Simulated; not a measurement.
# CaSe (001) on BaMoO3(001): work function and capacitance

How does CaSe (001) on BaMoO3(001) act as a gate dielectric or work-function layer?

Calculated with an electronic-structure code; plane-wave DFT, PBE-D3(BJ), built-in PAW.

**1. Set-up**

The cell holds 15 atoms: 3 Ba, 9 O and 3 Mo. Its edges and angles: a = 4.186 Å, b = 4.186 Å, c = 27.817 Å, α = 90.0°, β = 90.0°, γ = 90.0°. Vacuum lies along c.

**2. The bare metal**

The metal alone, strained to the film's lattice, gives the work function from which the change is counted. The dipole correction removes the false field that a one-sided slab makes across the periodic vacuum, so each face gets a flat vacuum level of its own.

Contents of input.yaml:

```yaml
crystal:
  lattice:
    - [4.18607214, 0.0, 0.0]
    - [0.0, 4.18607214, 0.0]
    - [0.0, 0.0, 27.8170521746]
  atoms:
    - { symbol: Ba, position: [0.0, 0.0, 0.3235425502] }
    - { symbol: O, position: [0.5, 0.5, 0.3235425502] }
    - { symbol: Mo, position: [0.5, 0.5, 0.3941255301] }
    - { symbol: O, position: [0.0, 0.5, 0.3941255301] }
    - { symbol: O, position: [0.5, 0.0, 0.3941255301] }
    - { symbol: Ba, position: [0.0, 0.0, 0.46470851] }
    - { symbol: O, position: [0.5, 0.5, 0.46470851] }
    - { symbol: Mo, position: [0.5, 0.5, 0.53529149] }
    - { symbol: O, position: [0.0, 0.5, 0.53529149] }
    - { symbol: O, position: [0.5, 0.0, 0.53529149] }
    - { symbol: Ba, position: [0.0, 0.0, 0.6058744699] }
    - { symbol: O, position: [0.5, 0.5, 0.6058744699] }
    - { symbol: Mo, position: [0.5, 0.5, 0.6764574498] }
    - { symbol: O, position: [0.0, 0.5, 0.6764574498] }
    - { symbol: O, position: [0.5, 0.0, 0.6764574498] }
kpoints:
  mp_grid: { grid: [8, 8, 1] }
hamiltonian:
  xc: pbe
  dispersion: d3bj
scf:
  occupations: { method: fermi_dirac, width: 0.1 }
  convergence: { dr2_threshold: 1.0e-09 }
efield:
  axis: 3
  dipole_correction: true
  ramp_position: 0.97
  ramp_width: 0.06
relax:
  f_tol: 0.01
  max_steps: 90
  constraints: [{ sites: [0, 1, 2, 3, 4, 5, 6] }]
output:
  write_potential: true
  write_density: true
  volumetric_format: npy
```

On the command line:

```bash
$ dft run input.yaml --threads 4 --pin off --max-ram 12288MiB --backend cpu --events-out ev --progress --plain --runs-dir out
```

Numbers of over 12 decimals in the logs are rounded to 6 here.

Log:

```text
Engine: dft, aarch64-unknown-linux-gnu
Pseudopotentials: kind: paw
Pseudopotential: Ba, paw, valence charge 10, recommended cutoff 420 eV (normal), Ba.paw
Pseudopotential: O, paw, valence charge 6, recommended cutoff 420 eV (normal), O.paw
Pseudopotential: Mo, paw, valence charge 14, recommended cutoff 420 eV (normal), Mo.paw
Functional definition: PBE
  parameter kappa = 0.804
  parameter beta = 0.066725
  exchange = pbe_x(kappa = kappa, mu = beta*pi^2/3)
  correlation = pbe_c(beta = beta)
Crystal: 15 atoms, lattice volume = 487.444 Å³
Basis set: ecut = 420 eV, 9389 PW (Γ), exchange–correlation on 60×60×384 points (8 copies of the dense FFT grid, shifted against one another)
Bands: 78, of which v1, the nominal top of the filled ones, is band 63 counted from 1 (62 counted from 0)
Symmetry: 8 space group operations
Space group: P4mm (ITA 99), of the structure as read, at distance tolerance 7.9e-5 Å
k-points: 15 of 64
Non-local potential: Ba, projectors of the file, l = 0: 3, l = 1: 2, l = 2: 2, l = 3: 2
Non-local potential: O, projectors of the file, l = 0: 2, l = 1: 2, l = 2: 1
Non-local potential: Mo, projectors of the file, l = 0: 3, l = 1: 2, l = 2: 2, l = 3: 1
PAW form: soft (Blöchl's): semilocal exchange-correlation on the pseudo side does not see the compensation charge
PAW one-centre angular grid: Ba, 194 points (default); XC on 64 Gauss nodes
PAW one-centre angular grid: O, 110 points (default); XC on 64 Gauss nodes
PAW one-centre angular grid: Mo, 590 points (default); XC on 64 Gauss nodes
Initial density: superposition of atomic densities (neutral atoms: chi_scale 0, normalization atom), corrected by the library's trained network
Initial wavefunctions: pseudopotential atomic-orbital guess
Functional: x = pbe(κ = 0.804, μ = 0.219515), c = pbe(β = 0.066725)
SCF iter   1: F=—  HF=-37837.244619 eV  |F-HF|=—  |Δ(HF+E_count)|=         —  Δρ=5.00e-3  dr2=8.10e-1  ethr=1.77e-3  p=-0.152 e·Å  D=-5.63e-2 V/Å  ΔV_dip=1.57 eV  dr2_dipole=3.06e-1  V_vac-E_F(+/−)=3.15/1.59 eV  ⟨swp⟩=12.4  Hψ=6396  notcnv=0
efield: sawtooth ramp at fractional position 0.9700 (set: `efield.ramp_position`, or a place that a band, a saddle search or an elastic batch's reference lends), width 0.0600; the density the first Hamiltonian is built on has a dipole p = -0.152 e·Å; the dipole correction subtracts the counter field D = -5.63e-2 V/Å, which shifts the + side's vacuum level by +1.57 eV against the − side's; the planar-averaged density in the ramp window peaks in size at 1.9e-5 e/Å³
preconditioner: auto → LDOS  [metal: Δε(μ)=0.063 eV  Ē_g=10.605 eV  σ=0.100 eV  W_gap=0.16  n_scr=90 (ndim 8)  ℏωp=16.5 eV  f_vac=0.536  D(μ)=6.57/eV (n_scr^D=24)  β→1.0]
SCF iter   2: F=—  HF=-37837.234689 eV  |F-HF|=—  |Δ(HF+E_count)|=   9.93e-3  Δρ=2.67e-3  dr2=6.77e-2  ethr=6.43e-4  p=-0.182 e·Å  D=-6.74e-2 V/Å  ΔV_dip=1.88 eV  dr2_dipole=1.97e-2  V_vac-E_F(+/−)=3.50/1.63 eV  ⟨swp⟩=2.3  Hψ=1492  notcnv=0  defer=9
SCF iter   3: F=—  HF=-37837.231088 eV  |F-HF|=—  |Δ(HF+E_count)|=   3.60e-3  Δρ=7.74e-4  dr2=5.30e-3  ethr=5.37e-5  p=-0.169 e·Å  D=-6.28e-2 V/Å  ΔV_dip=1.75 eV  dr2_dipole=2.28e-4  V_vac-E_F(+/−)=3.40/1.65 eV  ⟨swp⟩=2.1  Hψ=1825  notcnv=0  defer=9
SCF iter   4: F=—  HF=-37837.231019 eV  |F-HF|=—  |Δ(HF+E_count)|=   6.89e-5  Δρ=2.81e-4  dr2=5.66e-4  ethr=4.20e-6  p=-0.169 e·Å  D=-6.28e-2 V/Å  ΔV_dip=1.75 eV  dr2_dipole=7.28e-5  V_vac-E_F(+/−)=3.41/1.66 eV  ⟨swp⟩=2.1  Hψ=1998  notcnv=0  defer=9
SCF iter   5: F=—  HF=-37837.231038 eV  |F-HF|=—  |Δ(HF+E_count)|=   1.91e-5  Δρ=6.24e-5  dr2=1.51e-4  ethr=4.49e-7  p=-0.169 e·Å  D=-6.27e-2 V/Å  ΔV_dip=1.74 eV  dr2_dipole=1.02e-4  V_vac-E_F(+/−)=3.42/1.67 eV  ⟨swp⟩=2.1  Hψ=1979  notcnv=0  defer=9
SCF iter   6: F=—  HF=-37837.231098 eV  |F-HF|=—  |Δ(HF+E_count)|=   5.90e-5  Δρ=4.60e-5  dr2=1.37e-4  ethr=1.20e-7  p=-0.167 e·Å  D=-6.21e-2 V/Å  ΔV_dip=1.73 eV  dr2_dipole=1.15e-4  V_vac-E_F(+/−)=3.42/1.69 eV  ⟨swp⟩=2.1  Hψ=1400  notcnv=0  defer=9
SCF iter   7: F=—  HF=-37837.231106 eV  |F-HF|=—  |Δ(HF+E_count)|=   8.54e-6  Δρ=3.15e-5  dr2=1.40e-5  ethr=1.09e-7  p=-0.165 e·Å  D=-6.12e-2 V/Å  ΔV_dip=1.70 eV  dr2_dipole=1.33e-6  V_vac-E_F(+/−)=3.42/1.71 eV  ⟨swp⟩=1.9  Hψ=1226  notcnv=0  defer=9
SCF iter   8: F=—  HF=-37837.231333 eV  |F-HF|=—  |Δ(HF+E_count)|=   2.27e-4  Δρ=1.46e-5  dr2=2.31e-6  ethr=1.11e-8  p=-0.164 e·Å  D=-6.09e-2 V/Å  ΔV_dip=1.70 eV  dr2_dipole=2.83e-7  V_vac-E_F(+/−)=3.42/1.72 eV  ⟨swp⟩=2.2  Hψ=2186  notcnv=0  defer=9
SCF iter   9: F=—  HF=-37837.231961 eV  |F-HF|=—  |Δ(HF+E_count)|=   6.28e-4  Δρ=5.46e-6  dr2=5.28e-7  ethr=1.84e-9  p=-0.164 e·Å  D=-6.09e-2 V/Å  ΔV_dip=1.69 eV  dr2_dipole=5.06e-8  V_vac-E_F(+/−)=3.42/1.72 eV  ⟨swp⟩=2.5  Hψ=1814  notcnv=0  defer=7
SCF iter  10: F=—  HF=-37837.231961 eV  |F-HF|=—  |Δ(HF+E_count)|=   4.86e-7  Δρ=3.13e-6  dr2=1.66e-7  ethr=4.19e-10  p=-0.164 e·Å  D=-6.09e-2 V/Å  ΔV_dip=1.69 eV  dr2_dipole=4.40e-8  V_vac-E_F(+/−)=3.42/1.72 eV  ⟨swp⟩=2.6  Hψ=1927  notcnv=0  defer=7
SCF iter  11: F=—  HF=-37837.231961 eV  |F-HF|=—  |Δ(HF+E_count)|=   6.79e-8  Δρ=1.31e-6  dr2=3.40e-8  ethr=1.32e-10  p=-0.164 e·Å  D=-6.08e-2 V/Å  ΔV_dip=1.69 eV  dr2_dipole=1.71e-9  V_vac-E_F(+/−)=3.42/1.72 eV  ⟨swp⟩=2.5  Hψ=1766  notcnv=0  defer=7
SCF iter  12: F=—  HF=-37837.231961 eV  |F-HF|=—  |Δ(HF+E_count)|=   4.01e-8  Δρ=8.14e-7  dr2=7.81e-9  ethr=2.70e-11  p=-0.164 e·Å  D=-6.08e-2 V/Å  ΔV_dip=1.69 eV  dr2_dipole=1.36e-9  V_vac-E_F(+/−)=3.42/1.72 eV  ⟨swp⟩=2.9  Hψ=1857  notcnv=0  defer=7
SCF iter  13: F=-37837.231961 eV  HF=-37837.231961 eV  |F-HF|=6.55e-11  |Δ(HF+E_count)|=   3.05e-9  Δρ=3.10e-7  dr2=6.93e-10  ethr=1.00e-12  p=-0.164 e·Å  D=-6.08e-2 V/Å  ΔV_dip=1.69 eV  dr2_dipole=6.77e-12  V_vac-E_F(+/−)=3.42/1.72 eV  ⟨swp⟩=7.0  Hψ=8546  notcnv=0
WARN: efield: at this solve's end the planar-averaged density reaches 2.66e-5 e/Å³ inside the ramp window [0.9341, 0.0659] (bound 1e-5 e/Å³); the window's nearer edge stands 7.17 Å from this solve's nearest atom along the axis. Its work functions, free energy, forces, stress, dipole, levels and responses can be off, and this figure does not tell by how much. A short vacuum, a low `basis.ecutwfc` or `basis.ecutrho_ratio` and negative occupations (`scf.occupations.method`) can put density there. See the manual's quickstart, § The vacuum guard
SCF 1 converged in 13 iterations: F = -37837.231961 eV  dr2 = 6.93e-10
  greatest PAW one-centre occupation: 0.998 electrons in one spin orbital (limit 2), on the Mo atom at site 7 (counted from 0), in its partial waves of l = 0
[...]
relax step   4: F+E_penalty+E_count = -37837.34144927 eV  Δ(F+E_penalty+E_count) = -2.864e-4 eV  max|allowed force component| = 2.887e-2 eV/Å  Δτ_max = 0.0045 Å  (8 SCF iters, accepted)
[...]
relax step   5: F+E_penalty+E_count = -37837.34145990 eV  Δ(F+E_penalty+E_count) = -1.063e-5 eV  max|allowed force component| = 1.408e-2 eV/Å  Δτ_max = 0.0017 Å  (7 SCF iters, accepted)
SCF iter   1: F=—  HF=-37837.340395 eV  |F-HF|=—  |Δ(HF+E_count)|=         —  Δρ=4.17e-5  dr2=1.27e-5  ethr=1.22e-7  p=-0.174 e·Å  D=-6.45e-2 V/Å  ΔV_dip=1.79 eV  dr2_dipole=3.80e-6  V_vac-E_F(+/−)=3.52/1.73 eV  ⟨swp⟩=2.7  Hψ=2181  notcnv=0  defer=8
efield: sawtooth ramp at fractional position 0.9700 (set: `efield.ramp_position`, or a place that a band, a saddle search or an elastic batch's reference lends), width 0.0600; the density the first Hamiltonian is built on has a dipole p = -0.174 e·Å; the dipole correction subtracts the counter field D = -6.45e-2 V/Å, which shifts the + side's vacuum level by +1.79 eV against the − side's; the planar-averaged density in the ramp window peaks in size at 2.7e-5 e/Å³
SCF iter   2: F=—  HF=-37837.340830 eV  |F-HF|=—  |Δ(HF+E_count)|=   4.35e-4  Δρ=1.90e-5  dr2=2.77e-6  ethr=1.01e-8  p=-0.174 e·Å  D=-6.45e-2 V/Å  ΔV_dip=1.79 eV  dr2_dipole=5.36e-7  V_vac-E_F(+/−)=3.52/1.73 eV  ⟨swp⟩=2.0  Hψ=2302  notcnv=0  defer=8
SCF iter   3: F=—  HF=-37837.341465 eV  |F-HF|=—  |Δ(HF+E_count)|=   6.35e-4  Δρ=8.81e-6  dr2=5.00e-7  ethr=2.20e-9  p=-0.174 e·Å  D=-6.45e-2 V/Å  ΔV_dip=1.79 eV  dr2_dipole=8.91e-9  V_vac-E_F(+/−)=3.52/1.73 eV  ⟨swp⟩=2.0  Hψ=2082  notcnv=0  defer=8
SCF iter   4: F=—  HF=-37837.341465 eV  |F-HF|=—  |Δ(HF+E_count)|=   1.89e-8  Δρ=1.99e-6  dr2=4.36e-8  ethr=3.97e-10  p=-0.174 e·Å  D=-6.45e-2 V/Å  ΔV_dip=1.79 eV  dr2_dipole=3.89e-9  V_vac-E_F(+/−)=3.52/1.73 eV  ⟨swp⟩=2.0  Hψ=2134  notcnv=0  defer=8
SCF iter   5: F=—  HF=-37837.341465 eV  |F-HF|=—  |Δ(HF+E_count)|=   1.45e-8  Δρ=6.46e-7  dr2=3.14e-9  ethr=3.46e-11  p=-0.174 e·Å  D=-6.45e-2 V/Å  ΔV_dip=1.79 eV  dr2_dipole=4.81e-11  V_vac-E_F(+/−)=3.52/1.73 eV  ⟨swp⟩=2.0  Hψ=1876  notcnv=0  defer=8
SCF iter   6: F=-37837.341465 eV  HF=-37837.341465 eV  |F-HF|=5.89e-10  |Δ(HF+E_count)|=   1.46e-9  Δρ=3.09e-7  dr2=8.78e-10  ethr=1.00e-12  p=-0.174 e·Å  D=-6.45e-2 V/Å  ΔV_dip=1.79 eV  dr2_dipole=3.69e-11  V_vac-E_F(+/−)=3.52/1.73 eV  ⟨swp⟩=8.1  Hψ=8021  notcnv=0
WARN: efield: at this solve's end the planar-averaged density reaches 2.65e-5 e/Å³ inside the ramp window [0.9341, 0.0659] (bound 1e-5 e/Å³); the window's nearer edge stands 7.16 Å from this solve's nearest atom along the axis. Its work functions, free energy, forces, stress, dipole, levels and responses can be off, and this figure does not tell by how much. A short vacuum, a low `basis.ecutwfc` or `basis.ecutrho_ratio` and negative occupations (`scf.occupations.method`) can put density there. See the manual's quickstart, § The vacuum guard
SCF 6 converged in 6 iterations: F = -37837.341465 eV  dr2 = 8.78e-10
relax step   6: F+E_penalty+E_count = -37837.34146494 eV  Δ(F+E_penalty+E_count) = -5.039e-6 eV  max|allowed force component| = 1.326e-3 eV/Å  Δτ_max = 0.0006 Å  (6 SCF iters, accepted)
NSCF: frozen V_eff on 15 k-points
the band table was solved once a step of the walk had ended and its energy, with any forces and stress, was formed, with the checks that follow a solve (5671 applications of the Hamiltonian). They found nothing against the state; the energy, forces and stress were not computed again (output.eigenvalues in the input reference)
WARN: The output density's exchange-correlation potential varies sharply where the density is thin. Do not read a vacuum level from v_tot or v_xc, or from such a field of the output density. On a cell that repeats whose density bears no net charge and no dipole along the vacuum's axis use v_es (v_loc + v_h of the components); under efield.dipole_correction with no amplitude use v_es + v_field, which holds any externa [...]
SCF converged after 6 iterations
Free energy (F): -37837.341465 eV
Harris-Foulkes:  -37837.341465 eV  (|F-HF|=5.89e-10)
Internal energy: -37837.094165 eV  (E = F + TS)
E sigma→0 (E₀):  -37837.217815 eV
Entropy (-TS):   -0.247300 eV (-16.487 meV/atom)
Fermi energy:    4.240622 eV
Dipole field:    D = -0.064496 V/Å  (p = -0.173739 e·Å, saw-weighted, corrected)
Work function:   Φ+ = 3.5225 eV   Φ− = 1.7280 eV
Levels:          The Fermi level and band energies are counted from a zero that moves with the ramp; work functions are not
Vacuum region:   at the solve's end the planar-averaged density reaches 2.65e-5 e/Å³ inside the ramp window [0.9341, 0.0659] (bound 1e-5 e/Å³)
--- Per-component energies (eV) ---
  E_band       = -1522.417503
  E_kinetic    = 3386.995663
  E_local      = -135522.746296  (includes V_loc(G=0)·N_el)
  E_nonlocal   = 1027.245705
  E_hartree    = 66187.216731
  E_xc         = -1715.757941
  E_vxc        = -1937.142849  (∫ρ·V_xc dr)
  E_paw        = -26698.604763  (= ΣΔE_a)
  E_vpaw       = -853.143773  (= ΣTr[D̂ρ^β])
  E_aug_tail   = 0.022053  (compensation charges beyond the density's cutoff)
  E_efield     = 0.005603  (sawtooth field / dipole correction)
  E_vefield    = 1.915457  (∫n·V_field dr)
  E_ewald      = 55501.536694
  E_disp       = -3.007614  (pairwise vdW)
  E_smearing   = -0.247300  (= −TS)
  E_closure    = -0.000000  (closes the sum)
  Σ components = -37837.341465   (vs F -37837.341465, Δ=0.00e0)
--- Forces (eV/Å), atoms counted from 1 ---
  atom   1  Ba     0.00000000     0.00000000     0.75007639
  atom   2  O      0.00000000     0.00000000    -0.39298823
  atom   3  Mo    -0.00000000     0.00000000    -0.45904056
  atom   4  O      0.00000000     0.00000000    -0.21535957
  atom   5  O     -0.00000000     0.00000000    -0.21535957
  atom   6  Ba     0.00000000     0.00000000     0.28627394
  atom   7  O      0.00000000     0.00000000     0.24747036
  atom   8  Mo     0.00000000     0.00000000    -0.00098173
  atom   9  O     -0.00000000     0.00000000    -0.00033627
  atom  10  O      0.00000000     0.00000000    -0.00033627
  atom  11  Ba     0.00000000     0.00000000     0.00024395
  atom  12  O     -0.00000000     0.00000000     0.00130228
  atom  13  Mo    -0.00000000     0.00000000    -0.00132569
  atom  14  O     -0.00000000     0.00000000     0.00021145
  atom  15  O      0.00000000     0.00000000     0.00021145
  max |Σ_I F_I| component: 6.19e-5 eV/Å
--- Band table (eV; the first three rows and the last of 15) ---
  k-point 0: bands = [... 59 lower, 1.2287, 2.4795, 2.6373, 2.9246, 2.9379, 2.9379, 4.0090, 4.0090, ... 11 higher]
  k-point 1: bands = [... 59 lower, 1.0422, 2.8477, 2.9513, 3.0162, 3.2001, 3.3202, 4.0173, 4.0656, ... 11 higher]
  k-point 2: bands = [... 59 lower, 0.9974, 2.9625, 3.6216, 3.7532, 3.8234, 4.0416, 4.0707, 4.3555, ... 11 higher]
  k-point 14: bands = [... 59 lower, 1.8287, 4.8043, 4.8043, 5.2427, 5.2427, 5.2857, 5.4957, 5.7330, ... 11 higher]
--- Relaxed structure (6 steps of the walk, 6 accepted, 0 SCFs on fresh bases) ---
  F+E_penalty+E_count = -37837.34146494 eV   max|allowed force component| = 1.326e-3 eV/Å
  atoms:
    - { symbol: Ba, position: [0.0, 0.0, 0.323543] }
    - { symbol: O, position: [0.5, 0.5, 0.323543] }
    - { symbol: Mo, position: [0.5, 0.5, 0.3941255301] }
    - { symbol: O, position: [0.0, 0.5, 0.3941255301] }
    - { symbol: O, position: [0.5, 0.0, 0.3941255301] }
    - { symbol: Ba, position: [0.0, 0.0, 0.464709] }
    - { symbol: O, position: [0.5, 0.5, 0.464709] }
    - { symbol: Mo, position: [0.5, 0.5, 0.534865] }
    - { symbol: O, position: [0, 0.5, 0.534981] }
    - { symbol: O, position: [0.5, 0.0, 0.534981] }
    - { symbol: Ba, position: [0, 0.0, 0.610237] }
    - { symbol: O, position: [0.5, 0.5, 0.605829] }
    - { symbol: Mo, position: [0.5, 0.5, 0.674118] }
    - { symbol: O, position: [0, 0.5, 0.676603] }
    - { symbol: O, position: [0.5, 0.0, 0.676603] }
```

Wall time 1.8 min (4 threads of Arm Neoverse V1, shared host); peak memory 1.3 GiB.

This run has no spin polarisation, although Mo can carry a moment.

Relaxation path:

| step | energy less that of the first step (eV) | largest force component (eV/Å) |
| --- | --- | --- |
| 1 | 0.0000 | 1.9209 |
| 2 | -0.0756 | 0.5686 |
| 3 | -0.1092 | 0.0830 |
| 4 | -0.1095 | 0.0289 |
| 5 | -0.1095 | 0.0141 |
| 6 | -0.1095 | 0.0013 |

The run keeps the 8 symmetry operations that it works with, so distortions that break them were not tested.

The atoms that moved most (Å):

| atom | dx | dy | dz | length |
| --- | --- | --- | --- | --- |
| Ba11 | 0.000 | 0.000 | 0.121 | 0.121 |
| Mo13 | 0.000 | 0.000 | -0.065 | 0.065 |
| Mo8 | 0.000 | 0.000 | -0.012 | 0.012 |
| O10 | 0.000 | 0.000 | -0.009 | 0.009 |
| O9 | 0.000 | 0.000 | -0.009 | 0.009 |

This step gave:

```
energy at zero smearing        : -37837.2178 eV
work function, upper face      : 3.522 eV
work function, lower face      : 1.728 eV
dipole along the normal        : -0.1737 e·Å
step between the vacuum levels : 1.794 eV
```

Running mean over 3.927 and then 2.96 Å of the planar mean; the ramp of the sawtooth is left out. The electron's electrostatic potential energy less the Fermi level by z:

| z (Å) | electron's electrostatic potential energy less the Fermi level (eV) |
| --- | --- |
| 3.5 | 1.67 |
| 4.0 | 1.62 |
| 4.5 | 1.55 |
| 5.0 | 1.41 |
| 5.5 | 1.10 |
| 6.0 | 0.529 |
| 6.5 | -0.226 |
| 7.0 | -1.08 |
| 7.5 | -2.11 |
| 8.0 | -3.39 |
| 8.5 | -4.68 |
| 9.0 | -5.76 |
| 9.5 | -6.63 |
| 10.0 | -7.39 |
| 10.5 | -7.92 |
| 11.0 | -8.12 |
| 11.5 | -8.14 |
| 12.0 | -8.12 |
| 12.5 | -8.08 |
| 13.0 | -8.02 |
| 13.5 | -7.95 |
| 14.0 | -7.88 |
| 14.5 | -7.83 |
| 15.0 | -7.81 |
| 15.5 | -7.82 |
| 16.0 | -7.83 |
| 16.5 | -7.81 |
| 17.0 | -7.67 |
| 17.5 | -7.28 |
| 18.0 | -6.57 |
| 18.5 | -5.63 |
| 19.0 | -4.53 |
| 19.5 | -3.14 |
| 20.0 | -1.55 |
| 20.5 | -0.0851 |
| 21.0 | 1.12 |
| 21.5 | 2.11 |
| 22.0 | 2.91 |
| 22.5 | 3.35 |
| 23.0 | 3.49 |
| 23.5 | 3.51 |
| 24.0 | 3.52 |
| 24.5 | 3.51 |

The relaxation took 6 steps and lowered the energy by 0.11 eV; the largest force on the free atoms ends at 0.0013 eV/Å.

The work function of the upper face is 3.52 eV.

[end of part 1 of 5]

[Logs are printed without paths, hosts, clocks, repeated set-up lines and the standing remarks that a program may print on its own settings, such as how far it seeks lower states.]

[Hosts, paths, dates, database ids (printed as entryN), source tags and the programs' standing remarks are cut or masked in the printed files.]

[Maps of the electrostatic potential energy from the program leave out the sawtooth potential of an applied field or a dipole correction, so their vacuum need not be flat; planar profiles and work functions include it.]
